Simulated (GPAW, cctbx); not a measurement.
# Ca3MgO4: deformation density and structure factors from DFT

Question: by how much does bonding change the structure factors of Ca3MgO4?

The cell is our own: ordered rocksalt alloy in the eight-atom cube, 3 of 4 Mg sites given to Ca. All numbers below are calculated.

**1. Find the equilibrium geometry**

The density hangs on the geometry, so cell and atoms are relaxed first, with the symmetry held. The cutoff is set higher than for the density because stress converges slowly with plane waves.

Settings: GPAW 26.7.0, PBE, 900 eV, 4×4×4 k-points, Fermi–Dirac width 0.02 eV, BFGS to 0.02 eV/Å.

```text
cell
1.0
     4.686500000    0.000000000    0.000000000
     0.000000000    4.686500000    0.000000000
     0.000000000    0.000000000    4.686500000
Ca O Mg
3 4 1
Direct
0.000000000 0.000000000 0.500000000
0.000000000 0.500000000 0.000000000
0.500000000 0.000000000 0.000000000
0.500000000 0.000000000 0.500000000
0.500000000 0.500000000 0.000000000
0.000000000 0.000000000 0.000000000
0.000000000 0.500000000 0.500000000
0.500000000 0.500000000 0.500000000
```

```console
$ OMP_NUM_THREADS=1 mpirun -n 4 gpaw python run.py > gpaw.log
```

```text
BFGS:    0      -50.726399        0.264788
BFGS:    1      -50.729327        0.250802
BFGS:    2      -50.755603        0.009025
cell  4.7286 4.7286 4.7286  90.00 90.00 90.00
volume 105.733 A^3, largest force 0.000 eV/A, largest stress 0.11 GPa
```

After 2 steps the volume has changed by +2.7 % and the energy by -0.029 eV; the largest stress left is 0.11 GPa. It took 44 s on 4 cores of Arm Neoverse V2 (shared host), peak memory 0.95 GiB.

Relaxed structure: Pm-3m (no. 221), a = 4.7286 Å, b = 4.7286 Å, c = 4.7286 Å, α = 90.00°, β = 90.00°, γ = 90.00°.

| atom | mult. | x | y | z |
| --- | --- | --- | --- | --- |
| Ca1 | 3 | 0 | 0 | 1/2 |
| Mg1 | 1 | 1/2 | 1/2 | 1/2 |
| O1 | 3 | 1/2 | 0 | 1/2 |
| O2 | 1 | 0 | 0 | 0 |

**2. Density and charge transfer**

X-rays see the whole electron density, so the PAW density is rebuilt with its core regions. Subtracting spherical free atoms from the same code cancels the cores and leaves the deformation density Δρ, the part due to bonding.

Settings: PBE, 600 eV, 5×5×5 k-points, Fermi–Dirac width 0.02 eV; primitive cell of 8 atoms.

```console
$ OMP_NUM_THREADS=1 mpirun -n 4 gpaw python run.py > gpaw.log
```

```text
|iter:   1|       0s |  -55.492933 | +0.43 |       |
|iter:   2|       1s |  -54.030859 | -1.11 | -0.95 |
|iter:   3|       1s |  -50.402510 | -0.54 | -1.02 |
...
|iter:   9|       6s |  -50.418390c| -6.17 | -3.92 |
|iter:  10|       7s |  -50.418390c| -7.19 | -4.54c|
|iter:  11|       8s |  -50.418390c| -7.77c| -5.22c|
```

```text
grid (54, 54, 54)  electrons 104.000  moved by bonding 2.221 e
deformation density beyond 0.5 A of the nuclei: max 0.175, min -0.078 e/A^3
atom        x       y       z   Voronoi charge  moment
Ca1    0.0000  0.0000  0.5000      0.247       0.00
Ca2    0.0000  0.5000  0.0000      0.247       0.00
Ca3    0.5000  0.0000  0.0000      0.247       0.00
Mg4    0.5000  0.5000  0.5000      0.656       0.00
O 5    0.5000  0.0000  0.5000     -0.346       0.00
O 6    0.5000  0.5000  0.0000     -0.346       0.00
O 7    0.0000  0.0000  0.0000     -0.361       0.00
O 8    0.0000  0.5000  0.5000     -0.346       0.00
mean inner potential of superposed free atoms 18.669 V
total magnetic moment 0.000 muB
```

Deformation density in a plane through the shortest contact of the Ca atom at the origin, in 0.01 e/Å³ (clipped at ±99); x from -1.6 to 4.0 Å, y from 2.4 down to -2.4 Å:

```text
  4   2  10  11   .   .  16   7   2   7   .   .   5   1   2  11
  0   0   8  14   .   .  12   4   0   3   .   .   4   0   1  10
 -3  -3   1   8  10  10   5  -1  -3  -2   2   3  -1  -3  -2   3
 -2  -4  -3   0   2   2  -1  -4  -4  -1   2   2   0  -3  -4  -2
  2  -2  -3  -1   2   1  -2  -3  -1   5  11  12   8   1  -3  -3
 10   1  -1   4   .   1   2   0   4  13  16   .  16   8   0   0
 13   4   2   6   .   .   7   2   7  17   .   .  15  10   2   4
 10   1  -1   4   .   1   2   0   4  13  16   .  16   8   0   0
  2  -2  -3  -1   2   1  -2  -3  -1   5  11  12   8   1  -3  -3
 -2  -4  -3   0   2   2  -1  -4  -4  -1   2   2   0  -3  -4  -2
 -3  -3   1   8  10  10   5  -1  -3  -2   2   3  -1  -3  -2   3
  0   0   8  14   .   .  12   4   0   3   .   .   4   0   1  10
  4   2  10  11   .   .  16   7   2   7   .   .   5   1   2  11
```

Atoms in or within 0.15 Å of the plane: Ca (0.0, 0.0), Ca (2.4, 2.4), Ca (2.4, -2.4), O (2.4, 0.0), O (0.0, 2.4), O (0.0, -2.4) Å. Dots mark points within about 0.45 Å of a nucleus; large values next to them are atomic features.

O gains most (-0.35 e) and Mg loses most (+0.66 e), in averages over each element's sites; O is the most electronegative element, but the order of the others doesn't follow electronegativity. Such charges fall far short of formal ones, since overlapping free atoms already put density on their neighbours. Along the shortest contact from the Ca atom at the map's origin, Ca–O at 2.36 Å, Δρ is +0.03 e/Å³ at the midpoint and highest, +0.17, 1.75 Å from Ca (points within 0.5 Å of a nucleus left out): little piles up between the atoms, as in an ionic contact (the run has a band gap). At the midpoints of other shortest contacts it is 0.00 (Mg–O, 2.36 Å) and -0.04 (Ca–Ca, 3.34 Å) e/Å³. Point values carry grid noise of about 0.01 e/Å³. The run needed 11 iterations, 14 s.

**3. Structure factors**

The Fourier components of Δρ, added to those of the free atoms, give the static X-ray structure factors; the Mott–Bethe relation turns them into the Fourier components V of the potential that fast electrons feel.

```text
static structure factors of the conventional cell: F in electrons, V (Mott-Bethe) in volts
   h  k  l      d  |F| table  |F| free   |F| DFT   change   |V| free  |V| DFT  change %
   0  1  0  4.7286     6.782     6.801     7.152    0.351     1.162    0.822    -29.2
   0  1  1  3.3436     6.228     6.228     6.474    0.246     0.859    0.740    -13.9
   1  1  1  2.7301    29.651    29.816    28.573   -1.243     3.291    3.692     12.2
   0  2  0  2.3643    72.267    72.113    73.627    1.513     7.727    7.360     -4.7
   0  2  1  2.1147     5.068     5.090     5.163    0.073     0.564    0.550     -2.5
   1  2  1  1.9304     4.766     4.794     4.784   -0.010     0.518    0.519      0.3
   0  2  2  1.6718    59.050    58.998    59.182    0.184     5.453    5.430     -0.4
   1  2  2  1.5762     4.077     4.115     4.080   -0.035     0.418    0.422      0.9
   0  3  0  1.5762     4.077     4.115     4.194    0.079     0.418    0.410     -2.0
   0  3  1  1.4953     3.909     3.950     3.965    0.016     0.393    0.391     -0.4
   1  3  1  1.4257    24.610    24.624    24.746    0.122     1.355    1.344     -0.8
   2  2  2  1.3650    50.678    50.708    50.542   -0.166     4.305    4.318      0.3
   0  3  2  1.3115     3.553     3.596     3.615    0.019     0.328    0.327     -0.4
   1  3  2  1.2638     3.473     3.516     3.490   -0.026     0.310    0.312      0.6
```

The largest X-ray change is +1.51 e on 020, 2.1 % of |F|. For electrons V goes as (Z − F)/g², so a change of F counts against Z − F, which is small at low angle and wherever the atoms' terms cancel: |V| of 010 moves by -29.2 % (1.16 to 0.82 V) against +5.2 % in |F|. The tabulated Hartree–Fock atoms differ from the free DFT atoms by up to 0.16 e, so the choice of reference atom matters too.

**4. Answer**

Bonding moves 2.22 e in the primitive cell of Ca3MgO4 and changes the structure factors of the conventional cell in the table above by at most 1.51 e (020, 2.1 %), and among reflections above 2 % of the strongest by up to 5.2 % (010). The shortest bond, Ca–O, has Δρ = +0.03 e/Å³ at its midpoint, which with the charge transfer marks a mainly ionic contact. Limits: static density, frozen cores, no spin–orbit coupling.

[Outputs are excerpts: Python notices, other lines and further rows are left out; steps that failed or that the build refused (PBEsol, TPSS) are not shown.]

[Logs are printed without paths, hosts, clocks, repeated set-up lines and the standing remarks that a program may print on its own settings, such as how far it seeks lower states.]
